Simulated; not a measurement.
# One crystal, many levels of theory: TeWO (2H monolayer (Janus)), part 2 of 2

Aim: the gap of TeWO (2H monolayer (Janus)) at several levels of theory on one structure, with the time that each takes.

Density functionals, hybrids and G0W0, plane waves, PAW. Known limits of the many-body steps: not at the basis limit; coarse mesh for a sheet; no spin-orbit coupling.

So far. Step 5 (HSE06 on the 6×6×1 mesh): The gap stands +0.54 eV against PBE. Step 6 (PBE0 on the 6×6×1 mesh): The gap stands +1.23 eV against PBE.

In doubt: masses and optical values from hybrid runs of this build are listed as unsure (step 8), which bears on the screening that GW takes from such a start.

## 7. G0W0@PBE, 6×6×1 mesh, 499 empty bands, screening to 90 eV, PAW set soft_1 files

G0W0 replaces the xc potential by the self-energy, built once from these orbitals. Only a window of levels is corrected, while the sums run over the empty bands that the input names. This step takes PAW set soft_1 files.

This step: G0W0 on PBE, plane waves, PAW; PAW set soft_1.

File input.yaml:

```yaml
crystal:
  lattice:
    - [3.1874273731, 0.0, 0.0]
    - [-1.5937136866, 2.7603930778, 0.0]
    - [0.0, 0.0, 29.3]
  atoms:
    - { symbol: W, position: [0.3333333333, 0.6666666667, 0.5153992336] }
    - { symbol: O, position: [0.6666666667, 0.3333333333, 0.5520064464] }
    - { symbol: Te, position: [0.6666666667, 0.3333333333, 0.4479935536] }
  periodic: [true, true, false]
kpoints:
  mp_grid: { grid: [6, 6, 1] }
hamiltonian:
  xc: pbe
  pseudopotentials: { kind: paw, paw: { folder: soft_1 } }
scf:
  occupations: { method: fixed }
  convergence: { dr2_threshold: 1.0e-10 }
gw:
  n_empty_bands: 499
  ecut_chi: 90.0
  qp_bands: [v2, c2]
  qp_kpoints: band_edges
  screening: { model: contour_deformation }
```

The run is started by

```
$ dft run input.yaml --threads 8 --pin off --max-ram 17510MiB --backend cpu --events-out ev --progress --plain --runs-dir out
```

Numbers of over 12 decimals in the logs are rounded to 6 here.

Output:

```text
[...]
Crystal: 3 atoms, lattice volume = 257.798 Å³
Basis set: ecut = 420 eV, 5113 PW (Γ)
Bands: 22, of which v1, the nominal top of the filled ones, is band 18 counted from 1 (17 counted from 0)
Symmetry: 6 space group operations
[...]
k-points: 7 of 36 (time reversal used)
[...]
1    20     -2.3194   -16.2613    -3.9298   -20.7611  0.7027    -1.7342    -1.7494  root
[...]
6    17     -7.4666   -20.9071     2.7851   -17.7933  0.7019    -7.7991    -7.7953  root
     6    18     -5.8638   -18.4172     0.8064   -17.3658  0.7130    -6.1108    -6.1088  root
     6    19     -3.8339   -15.1495    -3.9502   -19.5400  0.7012    -3.3851    -3.3935  root
     6    20     -3.0140   -14.7984    -3.7139   -19.0252  0.7096    -2.4914    -2.5012  root
[key lines of the parts left out:]
SCF converged after 15 iterations
Free energy (F): -17932.751478 eV
Fermi energy:    -4.596438 eV
```

Elapsed: 3.5 min, on 8 threads of Arm Neoverse V1, shared host; peak memory 7.1 GiB; 26 min of CPU time.

Numbers from this step:

```yaml
bands_summed: 517
plane_waves_in_the_screening_matrix: 543
g0w0_gap_on_the_mesh: 1.240 eV
k_of_the_valence_top: 0, 0, 0
k_of_the_conduction_bottom: 0, -0.5, 0
starting_gap_on_the_mesh: 0.7164 eV
least_direct_g0w0_gap_on_the_computed_points: 2.435 eV
```

The gap on the mesh goes from 0.72 eV to 1.24 eV, a correction of +0.52 eV. Between the two edge states, bare exchange in place of the xc potential would open the gap by 5.55 eV, and correlation takes back 5.03 eV.

## 8. G0W0@HSE06, 6×6×1 mesh, 232 empty bands, screening to 54 eV, PAW set soft_1 files

The same correction from a different start measures what one shot leaves open. Bands and cutoff are not those of the step before, so part of the change comes from them.

This step: G0W0 on HSE06, plane waves, PAW; PAW set soft_1.

input.yaml: that of step 7 with these lines changed.

```diff
@@ -13,3 +13,3 @@
 hamiltonian:
-  xc: pbe
+  xc: hse06
   pseudopotentials: { kind: paw, paw: { folder: soft_1 } }
@@ -17,6 +17,5 @@
   occupations: { method: fixed }
-  convergence: { dr2_threshold: 1.0e-10 }
 gw:
-  n_empty_bands: 499
-  ecut_chi: 90.0
+  n_empty_bands: 232
+  ecut_chi: 54.0
   qp_bands: [v2, c2]
```

Output:

```text
[...]
Crystal: 3 atoms, lattice volume = 257.798 Å³
Basis set: ecut = 420 eV, 5113 PW (Γ)
Bands: 22, of which v1, the nominal top of the filled ones, is band 18 counted from 1 (17 counted from 0)
Symmetry: 6 space group operations
[...]
k-points: 7 of 36 (time reversal used)
[...]
1    19     -2.7496   -13.2624    -3.2975   -17.1340  0.7602    -2.1668    -2.1756  root
     1    20     -2.0946   -15.7829    -3.5200   -19.9553  0.7400    -1.4332    -1.4423  root
[...]
6    17     -8.3086   -20.4108     2.5940   -18.1249  0.7416    -8.0023    -8.0005  root
     6    18     -6.3894   -18.3865     0.9435   -17.6485  0.7502    -6.1848    -6.1840  root
     6    19     -3.7237   -14.9427    -3.5927   -19.0845  0.7425    -3.1667    -3.1746  root
     6    20     -2.8925   -14.2810    -3.3565   -18.2466  0.7512    -2.2724    -2.2834  root
[key lines of the parts left out:]
Free energy (F): -17937.559678 eV
Fermi energy:    -5.026565 eV
```

Wall time 2.3 min (8 threads); peak memory 3.4 GiB; 17 min of CPU time.

This step gave:

| Item | Value |
| --- | --- |
| bands summed | 250 |
| plane waves in the screening matrix | 197 |
| G0W0 gap on the mesh | 1.456 eV |
| k of the valence top | 0, 0, 0 |
| k of the conduction bottom | 0, -0.5, 0 |
| starting gap on the mesh | 1.263 eV |
| least direct G0W0 gap on the computed points | 2.701 eV |

Against the run with 6×6×1 mesh, 499 empty bands, screening to 90 eV, PAW set soft_1 files on PBE, the gap moves by +0.22 eV, while the start moved by +0.55 eV.

## 9. Gap and cost by level

Times are wall times on 8 threads of Arm Neoverse V1, shared host, good to a factor of about two. G0W0 rows are gaps on the mesh, lowered by the amount that the mesh misses the start's edges, a rough step that assumes the same correction there, and left as they are where G0W0 moved an edge. Each GW time includes its own self-consistent start, and the row with a band path holds that path's cost.

```
     level   mesh  empty bands, cutoff  gap (eV)  least direct gap (eV)     time
       PBE  9×9×1                    -      0.70                   1.60    3.3 s
   PBE+SOC  9×9×1                    -      0.54                   1.38     19 s
    r2SCAN  9×9×1                    -      0.83                   1.76    5.1 s
     HSE06  6×6×1                    -      1.24                   2.27     41 s
      PBE0  6×6×1                    -      1.93                   2.95     39 s
  G0W0@PBE  6×6×1           499, 90 eV      1.22                      -  3.5 min
G0W0@HSE06  6×6×1           232, 54 eV      1.43                      -  2.3 min
```

## 10. Results

```
PBE              : 0.70 eV
PBE+SOC          : 0.54 eV
r2SCAN           : 0.83 eV
HSE06            : 1.24 eV
PBE0             : 1.93 eV
G0W0@PBE         : 1.22 eV (517 bands)
G0W0@HSE06       : 1.43 eV (250 bands)
how G0W0 is read : gap on the mesh, lowered by the amount that the mesh misses the start's edges, a rough step that assumes the same correction there
known limits     : not at the basis limit; coarse mesh for a sheet; no spin-orbit coupling
```

What this shows: The lowest rung within 0.25 eV of G0W0@PBE is HSE06 (1.24 eV). Of the functionals, HSE06 lies nearest G0W0@PBE (+0.01 eV), at 0.20 times its time. The G0W0 values span 0.21 eV over their starting points, which themselves span 0.54 eV; the highest and lowest are at different counts of bands, so the spread is not like for like. PBE0 lies 0.69 eV above HSE06, from the long-range exchange that HSE06 screens away. Spin-orbit coupling changes the PBE gap by −0.16 eV; only rows marked SOC hold it. The G0W0 rows differ in bands and cutoff, so their differences hold a basis part of either sign. Bands and cutoff are finite, so the gap is not at the basis limit. The miss can reach some tenths of an eV and take either sign; the mesh is an error of its own. The mesh in the plane is coarse for a sheet; gap and any exciton binding can still move on denser ones.

[Paths, hosts, dates, memory and timing lines, banners, echoed tables and standing remarks are left out of the program output.]

[Logs are printed without paths, hosts, clocks, repeated set-up lines and the standing remarks that a program may print on its own settings, such as how far it seeks lower states.]

[Runs of the session that timed out or met a known fault of the program may be left out.]

[Cells called generated may have been cut or substituted from an entry of the Crystallography Open Database or the Materials Project.]

[Hosts, paths, dates, database ids (printed as entryN), source tags and the programs' standing remarks are cut or masked in the printed files.]
